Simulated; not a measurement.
**1T-NbSSe monolayer in a perpendicular field**

Aim: how the 1T-NbSSe monolayer screens a field along its normal, and what the field does to its bands. A positive field points along +c.

Main program and level: unnamed code; plane-wave DFT, PBE-D3(BJ), built-in PAW (set soft_1); PAW set soft_1.

## (1) Starting point

The cell holds 3 atoms: 1 Se, 1 Nb and 1 S. Its edges and angles: a = 3.405 Å, b = 3.405 Å, c = 37.963 Å, α = 90.0°, β = 90.0°, γ = 120.0°. Vacuum lies along c.

## (2) Relaxing the slab

The starting cell is a guess, so the in-plane lattice and the atoms are relaxed first, with the slab cut off from its images along the normal.

Input file input.yaml:

```yaml
crystal:
  lattice:
    - [3.405, 0.0, 0.0]
    - [-1.7025, 2.9488164999, 0.0]
    - [0.0, 0.0, 37.9627737689]
  atoms:
    - { symbol: Se, position: [0.6666666667, 0.3333333333, 0.4543925084] }
    - { symbol: Nb, position: [0.0, 0.0, 0.5029907233], spin: 1.0 }
    - { symbol: S, position: [0.3333333333, 0.6666666667, 0.5456074916] }
  periodic: [true, true, false]
magnetization:
  spin_polarized: true
kpoints:
  mp_grid: { grid: [12, 12, 1] }
hamiltonian:
  xc: pbe
  dispersion: d3bj
  pseudopotentials: { kind: paw, paw: { folder: soft_1 } }
scf:
  occupations: { method: fermi_dirac, width: 0.05 }
  convergence: { dr2_threshold: 1.0e-09 }
relax:
  f_tol: 0.004
  max_steps: 90
  cell: {}
output:
  write_potential: true
  write_density: true
  volumetric_format: npy
```

On the command line:

```console
$ dft run input.yaml --threads 2 --pin off --max-ram 3072MiB --backend cpu --events-out ev --progress --plain --runs-dir out
```

Numbers of over 12 decimals in the logs are rounded to 6 here.

Log:

```text
Warning: relax.cell: scf.convergence.dr2_threshold = 1e-9 eV is looser than the 1.65520640717e-10 eV advised for a relaxation that steers and ends on the stress (1e-10 eV for each atom of the cell: 3, times the square of relax.cell.stress_2d_tol = 0.05 N/m over 13.5 Å (the atoms' height at the walk's start and 5 Å past either face), 3.714e-2 GPa, over a crystal's default 0.05). What an SCF threshold leaves in a stress goes as its square root, and in the free energy as the threshold itself, and one threshold admits the most on a small cell: [figures from the program's tests cut] Set scf.convergence.dr2_threshold to 1.65520640717e-10 eV or tighter. [rest of the remark cut]
Engine: dft, aarch64-unknown-linux-gnu
Pseudopotentials: kind: paw
Pseudopotential: Se, paw, valence charge 16, recommended cutoff 420 eV (normal), soft_1/Se.paw
Pseudopotential: Nb, paw, valence charge 13, recommended cutoff 420 eV (normal), soft_1/Nb.paw
Pseudopotential: S, paw, valence charge 6, recommended cutoff 420 eV (normal), soft_1/S.paw
Functional definition: PBE
  parameter kappa = 0.804
  parameter beta = 0.066725
  exchange = pbe_x(kappa = kappa, mu = beta*pi^2/3)
  correlation = pbe_c(beta = beta)
Crystal: 3 atoms, lattice volume = 381.174 Å³
Basis set: ecut = 420 eV, 7483 PW (Γ), exchange–correlation on 48×48×512 points (8 copies of the dense FFT grid, shifted against one another)
Bands: 22, of which v1, the nominal top of the filled ones, is band 18 counted from 1 (17 counted from 0)
Symmetry: 6 space group operations
Space group: P3m1 (ITA 156), of the structure as read, at distance tolerance 7.3e-5 Å
Magnetic group: BNS 156.49 (UNI 1279), of the structure as read, at distance tolerance 7.3e-5 Å
k-points: 19 of 144 (time reversal used)
Non-local potential: Se, projectors of the file, l = 0: 2, l = 1: 2, l = 2: 3, l = 3: 1
Non-local potential: Nb, projectors of the file, l = 0: 3, l = 1: 2, l = 2: 2, l = 3: 1
Non-local potential: S, projectors of the file, l = 0: 2, l = 1: 2, l = 2: 1
PAW form: soft (Blöchl's): semilocal exchange-correlation on the pseudo side does not see the compensation charge
PAW one-centre angular grid: Se, 590 points (default); XC on 64 Gauss nodes
PAW one-centre angular grid: Nb, 590 points (default); XC on 64 Gauss nodes
PAW one-centre angular grid: S, 110 points (default); XC on 64 Gauss nodes
Initial density: superposition of atomic densities (neutral atoms: chi_scale 0, normalization atom)
Starting moments: Σ|m| = 1 μB on 1 of 3 sites
Initial wavefunctions: pseudopotential atomic-orbital guess
Functional: x = pbe(κ = 0.804, μ = 0.219515), c = pbe(β = 0.066725)
SCF iter   1: F=—  HF=-10927.337304 eV  |F-HF|=—  |Δ(HF+E_count)|=         —  Δρ=1.45e-2 (↑1.45e-2 ↓1.11e-2)  dr2=4.26e0  dr2_m=3.76e-2  M=0.506 μB ∫|m|=0.682 μB  β_m=0.30  ethr=3.10e-3  ⟨swp⟩=17.0  Hψ=7178  notcnv=0
Mixer restart at iter 1: flushing history
preconditioner: auto → LDOS  [metal: Δε(μ)=0.018 eV  Ē_g=7.962 eV  σ=0.050 eV  W_gap=0.09  n_scr=22 (ndim 8)  ℏωp=7.8 eV  f_vac=0.799  D(μ)=1.95/eV (n_scr^D=10)]
spin=Collinear: LDOS preconditioning applied to the charge; magnetization (m = ρ↑ − ρ↓) channel mixes plain (no charge-response kernel on spin).
SCF iter   2: F=—  HF=-10926.950745 eV  |F-HF|=—  |Δ(HF+E_count)|=   3.87e-1  Δρ=9.26e-3 (↑9.26e-3 ↓6.96e-3)  dr2=1.61e0  dr2_m=2.02e-2  M=0.458 μB ∫|m|=0.648 μB  β_m=0.51  ethr=3.10e-3  ⟨swp⟩=3.5  Hψ=1905  notcnv=0  defer=1
SCF iter   3: F=—  HF=-10926.967190 eV  |F-HF|=—  |Δ(HF+E_count)|=   1.64e-2  Δρ=2.45e-3 (↑2.39e-3 ↓2.45e-3)  dr2=4.70e-2  dr2_m=3.67e-3  M=0.349 μB ∫|m|=0.537 μB  β_m=0.70  ethr=3.10e-3  ⟨swp⟩=3.6  Hψ=1858  notcnv=0  defer=1
SCF iter   4: F=—  HF=-10927.000111 eV  |F-HF|=—  |Δ(HF+E_count)|=         —  Δρ=2.05e-3 (↑2.05e-3 ↓1.31e-3)  dr2=8.15e-3  dr2_m=9.15e-3  M=0.186 μB ∫|m|=0.291 μB  β_m=0.70  ethr=1.34e-4  ⟨swp⟩=3.5  Hψ=2296  notcnv=0
SCF iter   5: F=—  HF=-10926.999179 eV  |F-HF|=—  |Δ(HF+E_count)|=   9.32e-4  Δρ=9.02e-4 (↑8.52e-4 ↓9.02e-4)  dr2=1.55e-4  dr2_m=2.65e-3  M=0.141 μB ∫|m|=0.214 μB  β_m=0.85  ethr=2.33e-5  ⟨swp⟩=3.3  Hψ=2009  notcnv=0
SCF iter   6: F=—  HF=-10927.000944 eV  |F-HF|=—  |Δ(HF+E_count)|=   1.76e-3  Δρ=3.89e-4 (↑3.89e-4 ↓3.44e-4)  dr2=5.83e-4  dr2_m=4.05e-4  M=0.075 μB ∫|m|=0.105 μB  β_m=0.77  ethr=4.43e-7  ⟨swp⟩=4.7  Hψ=2348  notcnv=0
SCF iter   7: F=—  HF=-10927.001105 eV  |F-HF|=—  |Δ(HF+E_count)|=   1.61e-4  Δρ=1.86e-4 (↑1.86e-4 ↓1.67e-4)  dr2=2.26e-5  dr2_m=1.06e-4  M=0.045 μB ∫|m|=0.060 μB  β_m=0.88  ethr=4.43e-7  ⟨swp⟩=3.6  Hψ=1953  notcnv=0
SCF iter   8: F=—  HF=-10927.001285 eV  |F-HF|=—  |Δ(HF+E_count)|=   1.80e-4  Δρ=5.27e-5 (↑5.27e-5 ↓4.78e-5)  dr2=5.67e-6  dr2_m=8.09e-6  M=0.011 μB ∫|m|=0.013 μB  β_m=0.94  ethr=6.45e-8  ⟨swp⟩=4.9  Hψ=2427  notcnv=0
SCF iter   9: F=—  HF=-10927.001303 eV  |F-HF|=—  |Δ(HF+E_count)|=   1.79e-5  Δρ=1.57e-5 (↑1.37e-5 ↓1.57e-5)  dr2=2.38e-6  dr2_m=4.99e-7  M=0.001 μB ∫|m|=0.001 μB  β_m=0.93  ethr=1.62e-8  ⟨swp⟩=4.0  Hψ=2024  notcnv=0
SCF iter  10: F=—  HF=-10927.001304 eV  |F-HF|=—  |Δ(HF+E_count)|=   4.62e-7  Δρ=6.75e-6 (↑6.75e-6 ↓6.73e-6)  dr2=1.02e-7  dr2_m=1.42e-7  M=-0.001 μB ∫|m|=0.002 μB  β_m=0.91  ethr=6.80e-9  ⟨swp⟩=3.2  Hψ=1921  notcnv=0
SCF iter  11: F=—  HF=-10927.001304 eV  |F-HF|=—  |Δ(HF+E_count)|=   3.66e-7  Δρ=1.06e-6 (↑1.06e-6 ↓1.00e-6)  dr2=1.19e-8  dr2_m=2.34e-9  M=-0.000 μB ∫|m|=0.000 μB  β_m=0.84  ethr=2.93e-10  ⟨swp⟩=3.9  Hψ=2126  notcnv=0
SCF iter  12: F=—  HF=-10927.001304 eV  |F-HF|=—  |Δ(HF+E_count)|=   1.28e-8  Δρ=2.77e-7 (↑1.97e-7 ↓2.77e-7)  dr2=8.56e-10  dr2_m=8.10e-11  M=-0.000 μB ∫|m|=0.000 μB  β_m=0.81  ethr=3.39e-11  ⟨swp⟩=3.7  Hψ=1987  notcnv=0
SCF iter  13: F=-10927.001304 eV  HF=-10927.001304 eV  |F-HF|=1.47e-9  |Δ(HF+E_count)|=   2.42e-9  Δρ=8.15e-8 (↑7.53e-8 ↓8.15e-8)  dr2=5.61e-11  dr2_m=8.36e-12  M=0.000 μB ∫|m|=0.000 μB  ethr=2.45e-12  ⟨swp⟩=8.6  Hψ=6519  notcnv=0
WARN: the starting moments were not kept: the SCF closed with an absolute magnetisation of 1.3e-5 μB, where they sum to 1 μB in size (1 site). That is at most 0.1 of that sum. Measured as dr2_m measures the in/out step, that magnetisation stands 3.2e-11 eV from none, at or under the dr2_threshold of 1.0e-9 eV: it is no larger than a step whose dr2_m would equal this threshold. The system may hold no moment; this SCF  [...]
SCF 1 converged in 13 iterations: F = -10927.001304 eV  dr2 = 5.61e-11
  greatest PAW one-centre occupation: 1.000 electrons in one spin orbital (limit 2), on the Se atom at site 0 (counted from 0), in its partial waves of l = 2
[...]
the starting moments were not kept: the SCF closed with an absolute magnetisation of 2.9e-5 μB, where they sum to 1 μB in size (1 site). That is at most 0.1 of that sum. Measured as dr2_m measures the in/out step, that magnetisation stands 1.2e-10 eV from none, at or under the dr2_threshold of 1.0e-9 eV: it is no larger than a step whose dr2_m would equal this threshold.
SCF 3 converged in 10 iterations: F = -10927.192107 eV  dr2 = 1.50e-10
relax step   3: F+E_penalty+E_count = -10927.19210679 eV  Δ(F+E_penalty+E_count) = -6.799e-2 eV  max|allowed force component| = 1.287e-1 eV/Å  Δτ_max = 0.0809 Å  P = -0.493 N/m  Ω = 379.390 Å³  energy of the carried Pulay correction = +2.710e-5 eV  fix = [c, alpha, beta]  reactions: c -0.000 N/m  (10 SCF iters, accepted)
[...]
relax step   4: F+E_penalty+E_count = -10927.19347909 eV  Δ(F+E_penalty+E_count) = -1.372e-3 eV  max|allowed force component| = 1.801e-2 eV/Å  Δτ_max = 0.0064 Å  P = -0.079 N/m  Ω = 378.345 Å³  energy of the carried Pulay correction = +4.303e-5 eV  fix = [c, alpha, beta]  reactions: c -0.000 N/m  (9 SCF iters, accepted)
[...]
relax step   5: F+E_penalty+E_count = -10927.19351181 eV  Δ(F+E_penalty+E_count) = -3.273e-5 eV  max|allowed force component| = 1.524e-3 eV/Å  Δτ_max = 0.0005 Å  P = -0.004 N/m  Ω = 378.032 Å³  energy of the carried Pulay correction = +4.781e-5 eV  fix = [c, alpha, beta]  reactions: c -0.000 N/m  (8 SCF iters, accepted)
Initial wavefunctions: pseudopotential atomic-orbital guess (no wavefunctions were taken with the density)
iter 1 solved again at ethr=3.25e-7 eV; its pass at ethr=3.10e-3 eV (dr2=1.14e-4 eV) is discarded
SCF iter   1: F=—  HF=-10927.193459 eV  |F-HF|=—  |Δ(HF+E_count)|=         —  Δρ=2.07e-6 (↑2.05e-6 ↓2.07e-6)  dr2=2.23e-8  dr2_m=2.14e-11  M=0.000 μB ∫|m|=0.000 μB  β_m=0.65  ethr=3.25e-7  ⟨swp⟩=6.3  Hψ=10746  notcnv=0
eigensolver tolerance schedule: the retry pair's looser diagonalisation over-reported the residual by 5101.64 of it (diagonalisation noise at 1.15 of the residual, at the tolerance the schedule requests for it); recorded, not acted on — ethr = c·dr2/N_el stays at c = 1.0e-1
preconditioner: auto → LDOS  [metal: Δε(μ)=0.071 eV  Ē_g=7.904 eV  σ=0.050 eV  W_gap=0.33  n_scr=18 (ndim 8)  ℏωp=7.9 eV  f_vac=0.812  D(μ)=1.99/eV (n_scr^D=10)]
spin=Collinear: LDOS preconditioning applied to the charge; magnetization (m = ρ↑ − ρ↓) channel mixes plain (no charge-response kernel on spin).
SCF iter   2: F=—  HF=-10927.193453 eV  |F-HF|=—  |Δ(HF+E_count)|=   5.93e-6  Δρ=9.46e-7 (↑9.46e-7 ↓9.27e-7)  dr2=1.53e-8  dr2_m=1.38e-11  M=0.000 μB ∫|m|=0.000 μB  β_m=0.41  ethr=6.37e-11  ⟨swp⟩=5.7  Hψ=2952  notcnv=0
SCF iter   3: F=—  HF=-10927.193453 eV  |F-HF|=—  |Δ(HF+E_count)|=   3.49e-9  Δρ=6.57e-7 (↑6.57e-7 ↓6.53e-7)  dr2=3.31e-9  dr2_m=8.75e-12  M=0.000 μB ∫|m|=0.000 μB  β_m=0.71  ethr=4.38e-11  ⟨swp⟩=3.2  Hψ=1379  notcnv=0
SCF iter   4: F=-10927.193453 eV  HF=-10927.193453 eV  |F-HF|=8.97e-10  |Δ(HF+E_count)|=   2.50e-9  Δρ=2.19e-7 (↑1.90e-7 ↓2.19e-7)  dr2=7.08e-10  dr2_m=2.21e-12  M=0.000 μB ∫|m|=0.000 μB  ethr=2.86e-12  ⟨swp⟩=15.0  Hψ=7976  notcnv=0
the starting moments were not kept: the SCF closed with an absolute magnetisation of 8.8e-6 μB, where they sum to 1 μB in size (1 site). That is at most 0.1 of that sum. Measured as dr2_m measures the in/out step, that magnetisation stands 1.1e-11 eV from none, at or under the dr2_threshold of 1.0e-9 eV: it is no larger than a step whose dr2_m would equal this threshold.
SCF 6 converged in 4 iterations: F = -10927.193453 eV  dr2 = 7.08e-10
relax step   6: F+E_penalty+E_count = -10927.19345284 eV  Δ(F+E_penalty+E_count) = +5.898e-5 eV  max|allowed force component| = 1.566e-3 eV/Å  Δτ_max = 0.0000 Å  P = -0.003 N/m  Ω = 378.032 Å³  fix = [c, alpha, beta]  reactions: c -0.000 N/m  stress off target by 2.69e-3 N/m on what of the cell is left free  SCF on the basis re-selected at this cell (its energy is not comparable with the rows above)  (4 SCF iters)
basis re-selected at this cell: Δ(F+E_penalty+E_count) = +5.898e-5 eV, ΔP = +0.001 N/m vs the last step (what re-selecting the basis moved, of the pressure what is left beyond the Pulay correction that the steps carried, after the strain that the cell walked since its last selection, with what the two solves' SCF thresholds leave and, on support functions, any second-order correction that the steps lacked; it is no m [...]
WARN: The input density's exchange-correlation potential varies sharply where the density is thin. Do not read a vacuum level from v_tot or v_xc, or from such a field of the output density. On a cell that repeats whose density bears no net charge and no dipole along the vacuum's axis use v_es (v_loc + v_h of the components); under efield.dipole_correction with no amplitude use v_es + v_field, which holds any external [...]
SCF converged after 4 iterations
Magnetization: 0.0000 μB (17.5000 up, 17.5000 down)
Absolute magnetization: 0.0000 μB (∫|ρ↑−ρ↓|, with the PAW one-centre terms)
Spin contamination: 0.0000 ħ² per cell (⟨S²⟩ above its minimum at these occupations)
Per-site moments (μB) at R_I (Å): [(-6.645306716214555e-7, 1.074597), (4.355383853499277e-6, 1.019489), (-8.845709156891306e-8, 1.019489)]
Free energy (F): -10927.193453 eV
Harris-Foulkes:  -10927.193453 eV  (|F-HF|=8.97e-10)
Internal energy: -10927.176958 eV  (E = F + TS)
E sigma→0 (E₀):  -10927.185206 eV
Entropy (-TS):   -0.016495 eV (-5.498 meV/atom)
Fermi energy:    -5.047956 eV
--- Per-component energies (eV) ---
  E_band       = -1048.803594
  E_kinetic    = 588.684746
  E_local      = -92454.369074  (includes V_loc(G=0)·N_el)
  E_nonlocal   = -226.408298
  E_hartree    = 45865.886497
  E_xc         = -339.892634
  E_vxc        = -373.903641  (∫ρ·V_xc dr)
  E_paw        = -5820.207584  (= ΣΔE_a)
  E_vpaw       = -314.579779  (= ΣTr[D̂ρ^β])
  E_aug_tail   = -0.000325  (compensation charges beyond the density's cutoff)
  E_ewald      = 41460.087980
  E_disp       = -0.958268  (pairwise vdW)
  E_smearing   = -0.016495  (= −TS)
  E_closure    = 0.000000  (closes the sum)
  Σ components = -10927.193453   (vs F -10927.193453, Δ=0.00e0)
--- Forces (eV/Å), atoms counted from 1 ---
  atom   1  Se     0.00000000     0.00000000    -0.00156240
  atom   2  Nb    -0.00000000    -0.00000000     0.00145328
  atom   3  S      0.00000000    -0.00000000     0.00011945
  max |Σ_I F_I| component: 1.03e-5 eV/Å
--- 2D stress c σ (N/m, compression-positive) ---
       -0.002686      -0.000000      -0.000000
       -0.000000      -0.002686      -0.000000
       -0.000000      -0.000000      -0.000000
  P = ½ c Tr σ = -0.0027 N/m
--- Band table (eV; the first three rows and the last of 38) ---
  k-point 0 ↑: bands = [... 14 lower, -7.4874, -5.0608, -5.0608, -4.9895, -4.9895, -4.8539, -1.2909, -1.2909]
  k-point 1 ↑: bands = [... 14 lower, -7.1815, -6.0211, -5.6572, -4.9650, -4.3906, -4.3775, -1.6793, -1.3414]
  k-point 2 ↑: bands = [... 14 lower, -7.3784, -6.8115, -6.1549, -5.1606, -4.0225, -3.8883, -2.1107, -1.3945]
  k-point 18 ↓: bands = [... 14 lower, -8.3281, -8.2612, -8.1576, -3.7556, -3.7372, -3.6368, -1.2640, -1.1295]
  the weakly bound empty levels are not read free of the cell's end (no_gap_told)
--- Relaxed structure (5 steps of the walk, 5 accepted, 1 SCFs on fresh bases) ---
  F+E_penalty+E_count = -10927.19345284 eV   max|allowed force component| = 1.566e-3 eV/Å   (the final SCF, on the basis selected at the relaxed cell)
  cell:  # Å, volume = 378.0325 Å³
    - [3.390941, -1.040550312393438e-18, 0]
    - [-1.695471, 2.936641, 0]
    - [0, 0, 37.9627737689]
  atoms:
    - { symbol: Se, position: [0.666667, 0.333333, 0.457571] }
    - { symbol: Nb, position: [-2.1223960931840909e-19, 0, 0.502842] }
    - { symbol: S, position: [0.333333, 0.666667, 0.542577] }
```

Elapsed: 93 s, on 2 threads of Arm Neoverse V2, shared host; peak memory 0.71 GiB; 3.1 min of CPU time.

The steps of the relaxation:

```csv
step,energy less that of the first step (eV),largest force component (eV/Å),volume (Å³)
1,0.0000,1.5158,381.17
2,-0.1228,1.3486,378.44
3,-0.1908,0.1287,379.39
4,-0.1922,0.0180,378.35
5,-0.1922,0.0015,378.03
6*,-0.1921,0.0016,378.03
```

Relaxation steps marked * repeat the geometry before them on a plane-wave basis chosen anew for their cell, so energy and pressure can jump there.

Forces are held to the 6 operations that the run works with; a distortion that breaks them can't arise in this run.

```csv
cell as run,before,after,change
a (Å),3.405,3.391,-0.4 %
b (Å),3.405,3.391,-0.4 %
```

The atoms that moved most (Å, along periodic axes as changes of fractional coordinates times the final cell, across vacuum about the mean position):

```csv
atom,dx,dy,dz,length
Se1,0.000,0.000,0.121,0.121
S3,0.000,0.000,-0.115,0.115
Nb2,0.000,0.000,-0.006,0.006
```

Final coordinates:

```cif
data_structure
_symmetry_space_group_name_H-M 'P 1'
_symmetry_Int_Tables_number 1
_cell_length_a 3.3909
_cell_length_b 3.3909
_cell_length_c 37.9628
_cell_angle_alpha 90.000
_cell_angle_beta 90.000
_cell_angle_gamma 120.000
_cell_volume 378.03
loop_
_atom_site_label
_atom_site_type_symbol
_atom_site_fract_x
_atom_site_fract_y
_atom_site_fract_z
_atom_site_occupancy
Se1 Se 0.66667 0.33333 0.45757 1
Nb2 Nb 0.00000 0.00000 0.50284 1
S3 S 0.33333 0.66667 0.54258 1
```

This step gave:

| Quantity | Value |
| --- | --- |
| energy at zero smearing | -10927.1852 eV |

The lattice constant a goes from 3.405 to 3.391 Å.

(Continued in part 2 of 2.)

[Logs are printed without paths, hosts, clocks, repeated set-up lines and the standing remarks that a program may print on its own settings, such as how far it seeks lower states.]

[Hosts, paths, dates, database ids (printed as entryN), source tags and the programs' standing remarks are cut or masked in the printed files.]

[Maps of the electrostatic potential energy from the program leave out the sawtooth potential of an applied field or a dipole correction, so their vacuum need not be flat; planar profiles and work functions include it.]
